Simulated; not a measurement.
# Simulated STM of Pb(100)-(2x1)-Co, hollow site, part 2 of 5

Aim: Tersoff-Hamann images and vacuum spectra of Pb(100)-(2x1)-Co, hollow site.

Plane-wave DFT, PBE-D3(BJ), built-in PAW (the session's first sound run).

So far, work function, upper face (eV): step 2 (relaxing the slab) 3.92.

### Step 3. Images and spectra

This step: plane-wave DFT, PBE-D3(BJ), built-in PAW; Tersoff-Hamann images.

In the Tersoff-Hamann model the current follows the density of the states between the Fermi level and the bias, at the tip's place. That density is a faint tail, so the mesh is dense, empty bands are added and converged tightly, and narrow windows give the spectrum.

input.yaml reads:

```yaml
crystal:
  lattice:
    - [7.0003571337, 0.0, 0.0]
    - [0.0, 3.5001785669, 0.0]
    - [0.0, 0.0, 25.677481936]
  atoms:
    - { symbol: Pb, position: [0.25, 0.5, 0.331029344] }
    - { symbol: Pb, position: [0.75, 0.5, 0.331029344] }
    - { symbol: Pb, position: [0.0, 0.0, 0.4274173] }
    - { symbol: Pb, position: [0.5, 0.0, 0.4274173] }
    - { symbol: Pb, position: [0.25, 0.5, 0.5250396657] }
    - { symbol: Pb, position: [0.75, 0.5, 0.5300487236] }
    - { symbol: Pb, position: [-0.0254938523, 0.0, 0.6353466874] }
    - { symbol: Pb, position: [0.5254938523, 0.0, 0.6353466874] }
    - { symbol: Co, position: [0.25, 0.5, 0.6249228967], spin: 2.0 }
magnetization:
  spin_polarized: true
kpoints:
  mp_grid: { grid: [10, 18, 1] }
hamiltonian:
  xc: pbe
  dispersion: d3bj
scf:
  occupations: { method: fermi_dirac, width: 0.05 }
  convergence: { dr2_threshold: 1.0e-09 }
  n_extra_bands: 20
efield:
  axis: 3
  dipole_correction: true
  ramp_position: 0.97
  ramp_width: 0.06
output:
  band_densities:
    - { e_range: [-0.3, 0] }
    - { e_range: [-1.0, 0] }
    - { e_range: [-2.0, 0] }
    - { e_range: [0, 0.3] }
    - { e_range: [0, 1.0] }
    - { e_range: [0, 2.0] }
    - { e_range: [-2.0, -1.8] }
    - { e_range: [-1.8, -1.6] }
    - { e_range: [-1.6, -1.4] }
    - { e_range: [-1.4, -1.2] }
    - { e_range: [-1.2, -1.0] }
    - { e_range: [-1.0, -0.8] }
    - { e_range: [-0.8, -0.6] }
    - { e_range: [-0.6, -0.4] }
    - { e_range: [-0.4, -0.2] }
    - { e_range: [-0.2, 0.0] }
    - { e_range: [0.0, 0.2] }
    - { e_range: [0.2, 0.4] }
    - { e_range: [0.4, 0.6] }
    - { e_range: [0.6, 0.8] }
    - { e_range: [0.8, 1.0] }
    - { e_range: [1.0, 1.2] }
    - { e_range: [1.2, 1.4] }
    - { e_range: [1.4, 1.6] }
    - { e_range: [1.6, 1.8] }
    - { e_range: [1.8, 2.0] }
  band_residual_tolerance: 0.0001
  dos: { projected: true, e_range: [-5, 4] }
  write_potential: true
  write_density: true
  volumetric_format: npy
```

Launch:

```bash
$ dft run input.yaml --threads 4 --pin off --max-ram 12288MiB --backend cpu --events-out ev --progress --plain --runs-dir out
```

Numbers of over 12 decimals in the logs are rounded to 6 here.

The log of the run:

```text
[...]
Crystal: 9 atoms, lattice volume = 629.163 Å³
Basis set: ecut = 420 eV, 12265 PW (Γ)
Bands: 85, of which v1, the nominal top of the filled ones, is band 65 counted from 1 (64 counted from 0)
Symmetry: 4 space group operations
k-points: 60 of 180
[...]
Starting moments: Σ|m| = 2 μB on 1 of 9 sites
[...]
SCF iter   1: F=—  HF=-100376.002043 eV  |F-HF|=—  |Δ(HF+E_count)|=         —  Δρ=3.33e-2 (↑9.50e-3 ↓3.33e-2)  dr2=1.52e1  dr2_m=2.45e0  M=0.650 μB ∫|m|=0.968 μB  β_m=0.44  ethr=3.10e-3  p=0.000 e·Å  D=1.91e-7 V/Å  ΔV_dip=-0.00 eV  dr2_dipole=3.64e0  V_vac-E_F(+/−)=5.08/5.08 eV  ⟨swp⟩=8.4  Hψ=45639  notcnv=0  defer=405
[...]
SCF iter  16: F=-100377.834025 eV  HF=-100377.834025 eV  |F-HF|=4.37e-11  |Δ(HF+E_count)|=  5.38e-10  Δρ=8.90e-8 (↑3.91e-8 ↓8.90e-8)  dr2=1.50e-10  dr2_m=9.32e-12  M=0.573 μB ∫|m|=0.809 μB  ethr=1.00e-12  p=-0.017 e·Å  D=-4.91e-3 V/Å  ΔV_dip=0.13 eV  dr2_dipole=2.72e-11  V_vac-E_F(+/−)=3.88/3.75 eV  ⟨swp⟩=14.8  Hψ=60386  notcnv=0
SCF 1 converged in 16 iterations: F = -100377.834025 eV  dr2 = 1.50e-10
[...]
SCF converged after 16 iterations
Magnetization: 0.5732 μB (64.7866 up, 64.2134 down)
Absolute magnetization: 0.8096 μB (∫|ρ↑−ρ↓|, with the PAW one-centre terms)
[...]
Per-site moments (μB) at R_I (Å): [(0.004016, 1.443824), (0.000288312, 1.443824), (-0.00416493, 1.443824), (-0.00416493, 1.443824), (-0.00801119, 1.057959), (0.00896277, 1.443824), (-0.00398726, 1.079914), (-0.00398726, 1.079914), (0.632286, 1.057959)]
Free energy (F): -100377.834025 eV
[...]
Internal energy: -100377.783899 eV  (E = F + TS)
E sigma→0 (E₀):  -100377.808962 eV
Entropy (-TS):   -0.050125 eV (-5.569 meV/atom)
Fermi energy:    2.268685 eV
Dipole field:    D = -0.004909 V/Å  (p = -0.017070 e·Å, saw-weighted, corrected)
Work function:   Φ+ = 3.8805 eV   Φ− = 3.7544 eV
[...]
--- Band table (eV; the first three rows and the last of 120) ---
  k-point 0 ↑: bands = [... 61 lower, 1.3467, 1.5934, 3.0387, 3.5028, 4.0165, 4.8067, 4.8418, 5.1001, ... 16 higher]
  k-point 1 ↑: bands = [... 61 lower, 1.3351, 1.6091, 3.0663, 3.5240, 3.8995, 4.4232, 4.8866, 5.0897, ... 16 higher]
  k-point 2 ↑: bands = [... 61 lower, 1.3141, 1.6224, 3.1193, 3.4356, 3.5840, 3.6687, 4.8333, 5.0137, ... 16 higher]
  k-point 59 ↓: bands = [... 61 lower, 1.5272, 1.6590, 1.6965, 2.3615, 3.2559, 3.3906, 3.5142, 3.6200, ... 16 higher]
--- Band densities, each state counted as filled ---
  window                                       electrons  max residual (eV)  cut levels
  e_range: [-0.3, 0]                 0.677778 + 1.055556             2.3e-6           0
  e_range: [-1, 0]                   3.477778 + 4.222222             2.3e-6           0
  e_range: [-2, 0]                   8.172222 + 7.922222             2.3e-6           0
  e_range: [0, 0.3]                  0.811111 + 1.072222             7.2e-6           0
  e_range: [0, 1]                    2.766667 + 3.177778             5.0e-5           0
  e_range: [0, 2]                    5.916667 + 6.394444             5.0e-5           0
  e_range: [-2, -1.8]                0.655556 + 0.588889             1.9e-6           0
  e_range: [-1.8, -1.6]              0.944444 + 0.444444             1.3e-6           0
  e_range: [-1.6, -1.4]              1.294444 + 0.650000             2.1e-6           0
  e_range: [-1.4, -1.2]              0.988889 + 1.144444             1.6e-6           0
  e_range: [-1.2, -1]                0.811111 + 0.872222             1.1e-6           0
  e_range: [-1, -0.8]                1.177778 + 0.877778             2.0e-6           0
  e_range: [-0.8, -0.6]              0.733333 + 0.916667             2.2e-6           0
  e_range: [-0.6, -0.4]              0.600000 + 1.072222             2.2e-6           0
  e_range: [-0.4, -0.2]              0.433333 + 0.650000             2.3e-6           0
  e_range: [-0.2, 0]                 0.533333 + 0.705556             2.3e-6           0
  e_range: [0, 0.2]                  0.600000 + 0.761111             5.7e-6           0
  e_range: [0.2, 0.4]                0.544444 + 0.600000             7.2e-6           0
  e_range: [0.4, 0.6]                0.544444 + 0.588889             2.0e-5           0
  e_range: [0.6, 0.8]                0.533333 + 0.638889             4.7e-5           0
  e_range: [0.8, 1]                  0.544444 + 0.588889             5.0e-5           0
  e_range: [1, 1.2]                  0.666667 + 0.650000             1.9e-5           0
  e_range: [1.2, 1.4]                0.700000 + 0.694444             1.5e-5           0
  e_range: [1.4, 1.6]                0.627778 + 0.611111             1.2e-5           0
  e_range: [1.6, 1.8]                0.694444 + 0.811111             1.2e-5           0
  e_range: [1.8, 2]                  0.461111 + 0.450000             8.9e-6           0
```

Wall time 11 min (4 threads of Arm Neoverse N1, shared host); peak memory 6 GiB.

Numbers from this step:

```
energy at zero smearing        : -100377.8090 eV
total moment                   : 0.5732 μB
work function, upper face      : 3.881 eV
work function, lower face      : 3.754 eV
dipole along the normal        : -0.01707 e·Å
decay constant at -0.3 V       : 1.095 Å⁻¹
decay constant at -1 V         : 1.108 Å⁻¹
decay constant at -2 V         : 1.141 Å⁻¹
decay constant at +0.3 V       : 1.072 Å⁻¹
decay constant at +1 V         : 1.003 Å⁻¹
decay constant at +2 V         : 0.8892 Å⁻¹
step between the vacuum levels : 0.1261 eV
```

Tip height over the top atom over a1 and a2. Constant current at the density 1.905e-05 e/Å^3, sample bias +0.3 V, tip polarisation 0.4 along the up spin.

Ten even steps from '0' (3.85 Å) to '9' (4.12 Å):
```
566677777666555433333455
566677777666554433333445
566777777766554433233445
566777777766554332223345
566778887766544322222344
567788888776543321112334
567788988776543221112234
567889998876543211011234
567899999876543210001234
567899999876542110001124
567899999876532100000123
567899999876532100000123
567899999876532100000123
567899999876542110001124
567899999876543210001234
567889998876543211011234
567788988776543221112234
567788888776543321112334
566778887766544322222344
566777777766554332223345
566777777766554433233445
566677777666554433333445
566677777666555433333455
566667776666555433333455
```
Columns: a1 from 0 to 0.958; rows upwards: a2 from 0 to 0.958.

Tip height over the top atom over a1 and a2. Constant current at the density 1.701e-03 e/Å^3, sample bias +1 V, tip polarisation 0.4 along the up spin.

Values in Å, 12 rows by 16 columns, each cell a mean:
```
2.58 2.53 2.46 2.41 2.40 2.42 2.49 2.54 2.59 2.60 2.56 2.52 2.50 2.53 2.58 2.60
2.56 2.53 2.48 2.45 2.45 2.46 2.50 2.54 2.57 2.57 2.53 2.49 2.47 2.50 2.55 2.57
2.54 2.53 2.51 2.51 2.51 2.51 2.52 2.53 2.54 2.53 2.48 2.43 2.41 2.44 2.50 2.53
2.51 2.53 2.54 2.55 2.56 2.55 2.54 2.52 2.50 2.47 2.41 2.36 2.34 2.37 2.44 2.48
2.49 2.52 2.57 2.59 2.60 2.58 2.55 2.52 2.47 2.42 2.35 2.30 2.27 2.31 2.38 2.43
2.47 2.52 2.58 2.60 2.61 2.60 2.56 2.51 2.45 2.39 2.32 2.26 2.24 2.27 2.35 2.41
2.48 2.52 2.57 2.60 2.61 2.59 2.55 2.51 2.46 2.40 2.33 2.27 2.25 2.28 2.36 2.42
2.50 2.53 2.56 2.57 2.58 2.57 2.54 2.52 2.48 2.44 2.38 2.33 2.30 2.34 2.41 2.46
2.52 2.53 2.53 2.53 2.53 2.53 2.53 2.53 2.52 2.50 2.45 2.40 2.38 2.41 2.47 2.51
2.55 2.53 2.50 2.48 2.48 2.48 2.51 2.53 2.56 2.55 2.51 2.46 2.44 2.47 2.53 2.55
2.57 2.53 2.47 2.43 2.42 2.44 2.49 2.54 2.58 2.58 2.55 2.51 2.49 2.52 2.57 2.59
2.58 2.53 2.45 2.40 2.39 2.41 2.48 2.54 2.59 2.60 2.57 2.53 2.51 2.54 2.59 2.60
```
Columns: a1 from 0 to 0.958; rows upwards: a2 from 0 to 0.958.

Tip height over the top atom over a1 and a2. Constant current at the density 1.223e-05 e/Å^3, sample bias -0.3 V.

Ten even steps from '_' (3.92 Å) to '@' (4.06 Å):
```
%%##++==--::::::--==++##%%@@@@@@@@@@%%@@@@@@@@@@
%%##++==--::::::--==++##%%@@@@@@@@%%%%%%@@@@@@@@
%%##++==----::----==++##%%%%@@%%%%%%##%%%%%%@@%%
##**++====------====++**##%%%%%%##########%%%%%%
##**++++==========++++**########**********######
****++++++======++++++**********++++==++++******
++++++++++++++++++++++++++++++++==------==++++++
++++++++++******++++++++++++====--::::::--====++
==++++**************++++====----::......::----==
==++++******##******++++==----::..______..::----
====++****######****++====--::..__________..::--
====++****######****++====--::..__________..::--
====++****######****++====--::..__________..::--
==++++******##******++++==----::..______..::----
==++++**************++++====----::......::----==
++++++++++******++++++++++++====--::::::--====++
++++++++++++++++++++++++++++++++==------==++++++
****++++++======++++++**********++++==++++******
##**++++==========++++**########**********######
##**++====------====++**##%%%%%%##########%%%%%%
%%##++==----::----==++##%%%%@@%%%%%%##%%%%%%@@%%
%%##++==--::::::--==++##%%@@@@@@@@%%%%%%@@@@@@@@
%%##++==--::::::--==++##%%@@@@@@@@@@%%@@@@@@@@@@
%%##++==--::::::--==++##%%@@@@@@@@@@%%@@@@@@@@@@
```
Columns: a1 from 0 to 0.958; rows upwards: a2 from 0 to 0.958.

Tip height over the top atom over a1 and a2. Constant current at the density 2.134e-03 e/Å^3, sample bias -2 V.

Ten even steps from '0' (2.07 Å) to '9' (2.64 Å):
```
998876667889999987778999
998876667889999887778899
998876667889999877677899
998877677889998876667889
888777777788888765556788
888777777788887665456678
888777777788877654345677
777777777777776543234567
777777777777765432123456
677777777777665421012456
677777777777654320002345
677777777777654310001345
677777777777654320002345
677777777777665421012456
777777777777765432123456
777777777777776543234567
888777777788877654345677
888777777788887665456678
888777777788888765556788
998877677889998876667889
998876667889999877677899
998876667889999887778899
998876667889999987778999
998876667889999987778999
```
Columns: a1 from 0 to 0.958; rows upwards: a2 from 0 to 0.958.

Density over a1 and a2. Constant height 4 Å over the top atom, sample bias -1 V, tip polarisation 0.4 along the up spin.

Ten even steps from '_' (3.21 × 1e-5 e/Å³) to '@' (4.41 × 1e-5 e/Å³):
```
##++==::..______..::==++##%%@@@@@@@@@@@@@@@@@@%%
##++==::..______..::==++##%%@@@@@@@@@@@@@@@@@@%%
**++--::..______..::--++**##%%%%%%%%%%%%%%%%%%##
**++--::..........::--++**######################
++==--::::......::::--==++**********************
++==----::::::::::----==++++++++++++++++++++++++
====----::::::::::----====++++==============++++
====------------------========--------------====
--------------------------------::::::::::------
----------------------------::::::......::::::--
----------======----------::::::..........::::::
----------======----------::::..............::::
----------======----------::::::..........::::::
----------------------------::::::......::::::--
--------------------------------::::::::::------
====------------------========--------------====
====----::::::::::----====++++==============++++
++==----::::::::::----==++++++++++++++++++++++++
++==--::::......::::--==++**********************
**++--::..........::--++**######################
**++--::..______..::--++**##%%%%%%%%%%%%%%%%%%##
##++==::..______..::==++##%%@@@@@@@@@@@@@@@@@@%%
##++==::..______..::==++##%%@@@@@@@@@@@@@@@@@@%%
##++==::..______..::==++##%%@@@@@@@@@@@@@@@@@@%%
```
Columns: a1 from 0 to 0.958; rows upwards: a2 from 0 to 0.958.

Table of local density of states 4 A over the top atom by energy, zero at the Fermi level; values in e/(Å³ eV):

| energy (eV) | mean over the cell | over Co (atom 9) | over Pb (atom 7) |
| --- | --- | --- | --- |
| -1.90 | 8.8e-6 | 5.1e-6 | 1.1e-5 |
| -1.70 | 1.7e-5 | 1.3e-5 | 2.2e-5 |
| -1.50 | 5.2e-5 | 4.8e-5 | 6.0e-5 |
| -1.30 | 7.1e-5 | 8.0e-5 | 8.1e-5 |
| -1.10 | 4.7e-5 | 6.4e-5 | 5.1e-5 |
| -0.90 | 2.3e-5 | 3.0e-5 | 2.4e-5 |
| -0.70 | 3.8e-5 | 3.8e-5 | 4.1e-5 |
| -0.50 | 3.6e-5 | 3.6e-5 | 4.0e-5 |
| -0.30 | 3.7e-5 | 4.0e-5 | 4.1e-5 |
| -0.10 | 4.6e-5 | 4.5e-5 | 5.1e-5 |
| 0.10 | 6.9e-5 | 9.4e-5 | 6.9e-5 |
| 0.30 | 6.6e-5 | 7.0e-5 | 6.9e-5 |
| 0.50 | 8.5e-5 | 1.1e-4 | 8.6e-5 |
| 0.70 | 1.2e-4 | 9.1e-5 | 1.3e-4 |
| 0.90 | 1.2e-4 | 1.6e-4 | 1.2e-4 |
| 1.10 | 2.1e-4 | 1.0e-4 | 2.2e-4 |
| 1.30 | 2.5e-4 | 1.7e-4 | 3.1e-4 |
| 1.50 | 1.8e-4 | 8.6e-5 | 2.6e-4 |
| 1.70 | 4.3e-4 | 2.9e-4 | 5.1e-4 |
| 1.90 | 2.7e-4 | 1.7e-4 | 3.2e-4 |

Spin polarisation of the vacuum states at 4 A against energy, zero at the Fermi level:

| energy (eV) | mean over the cell | over Co (atom 9) | over Pb (atom 7) |
| --- | --- | --- | --- |
| -1.90 | 0.0637 | 0.334 | 0.0179 |
| -1.70 | 0.471 | 0.456 | 0.456 |
| -1.50 | 0.368 | 0.606 | 0.334 |
| -1.30 | -0.293 | -0.0710 | -0.308 |
| -1.10 | -0.733 | -0.627 | -0.786 |
| -0.90 | -0.0162 | 0.0385 | -0.0520 |
| -0.70 | 0.530 | 0.324 | 0.560 |
| -0.50 | 0.0572 | -0.0479 | 0.0704 |
| -0.30 | -0.118 | -0.346 | -0.101 |
| -0.10 | 0.0397 | -0.133 | 0.0232 |
| 0.10 | 0.153 | 0.187 | 0.171 |
| 0.30 | -0.0556 | -0.184 | -0.0271 |
| 0.50 | -0.109 | -0.0781 | -0.122 |
| 0.70 | -0.0902 | -0.0952 | -0.0881 |
| 0.90 | 0.0438 | 0.0190 | 0.0706 |
| 1.10 | 0.0708 | -0.0374 | 0.0804 |
| 1.30 | -0.0115 | 0.0223 | 0.0224 |
| 1.50 | 0.0804 | 0.00224 | 0.0861 |
| 1.70 | -0.0140 | 0.0517 | -0.0362 |
| 1.90 | -0.00716 | 0.0942 | -0.0223 |

States from -2 to 0 eV. Table of planar mean of the window's density by height over the top atom:

| height over the top atom (Å) | planar mean of the window's density (e/Å³) |
| --- | --- |
| 1.50 | 0.0166 |
| 1.75 | 0.0103 |
| 2.00 | 0.00619 |
| 2.25 | 0.00365 |
| 2.50 | 0.00213 |
| 2.75 | 0.00124 |
| 3.00 | 7.1e-4 |
| 3.25 | 4.1e-4 |
| 3.50 | 2.3e-4 |
| 3.75 | 1.3e-4 |
| 4.00 | 7.5e-5 |
| 4.25 | 4.2e-5 |
| 4.50 | 2.4e-5 |
| 4.75 | 1.3e-5 |
| 5.00 | 7.4e-6 |
| 5.25 | 4.1e-6 |
| 5.50 | 2.3e-6 |
| 5.75 | 1.3e-6 |
| 6.00 | 7.1e-7 |
| 6.25 | 3.9e-7 |
| 6.50 | 2.2e-7 |
| 6.75 | 1.2e-7 |
| 7.00 | 6.7e-8 |
| 7.25 | 3.7e-8 |

Projected DOS per atom over height of the atomic layer and energy from the Fermi level. Layers: Pb2 Pb2 Pb2 CoPb2 from below.

Ten even steps from '_' (0.00 states/eV) to '@' (1.87 states/eV), each cell a mean:
```
------..
--====::
--++==::
======--
--==----
--------
==----==
==::--::
==::----
--..::++
--..::**
--::::@@
--::::@@
----::@@
----::==
::==++++
::------
__..::..
____....
________
________
________
```
Columns: height of the atomic layer (Å) from 8.5 to 16.2; rows upwards: energy from the Fermi level (eV) from -4.97 to 3.92.

Site moment by atom:

| atom | site moment (μB) |
| --- | --- |
| Pb1 | 0.004 |
| Pb2 | 0.000 |
| Pb3 | -0.004 |
| Pb4 | -0.004 |
| Pb5 | -0.008 |
| Pb6 | 0.009 |
| Pb7 | -0.004 |
| Pb8 | -0.004 |
| Co9 | 0.632 |

Spin density in the ca plane at fractional y = 0.500, with atoms of Pb and Co within 0.2 Å of it.

Ten even steps from '0' (0.0 e/Å³) to '9' (1.2 e/Å³), each cell a mean:
```
00000000000000000000000000000000000000000000
00000000000000000000000000000000000000000000
00000000000000000000000000000000000000000000
00000000000000000000000000000000000000000000
00000000000000000000000000000000000000000000
00000000000000000000000000000000000000000000
00000000000000000000000000000000000000000000
00000000000000000000000000000000000000000000
00000000000000000000000000000000000000000000
00000000000000000000000000000000000000000000
00000000000000000000000000000000000000000000
00000000000000000000000000000000000000000000
00000000000000000000000002200000000000000000
00000000000000000000000019810000000000000000
00000000000000000000000019810000000000000000
00000000000000000000000002200000000000000000
00000000000000000000000000000000000000000000
00000000000000000000000000000000000000000000
00000000000000000000000000000000000000000000
```
Columns run along c (16.0 Å, from fractional 0.27 to 0.89 of the cell), rows up along a (7.0 Å). Atoms in or near the plane, at fractional coordinates: Pb at (0.33, 0.25), Pb at (0.33, 0.75), Pb at (0.53, 0.25), Pb at (0.53, 0.75), Co at (0.62, 0.25).

[end of part 2 of 5]

[Logs are printed without paths, hosts, clocks, repeated set-up lines and the standing remarks that a program may print on its own settings, such as how far it seeks lower states.]

[Hosts, paths, dates, database ids (printed as entryN), source tags and the programs' standing remarks are cut or masked in the printed files.]
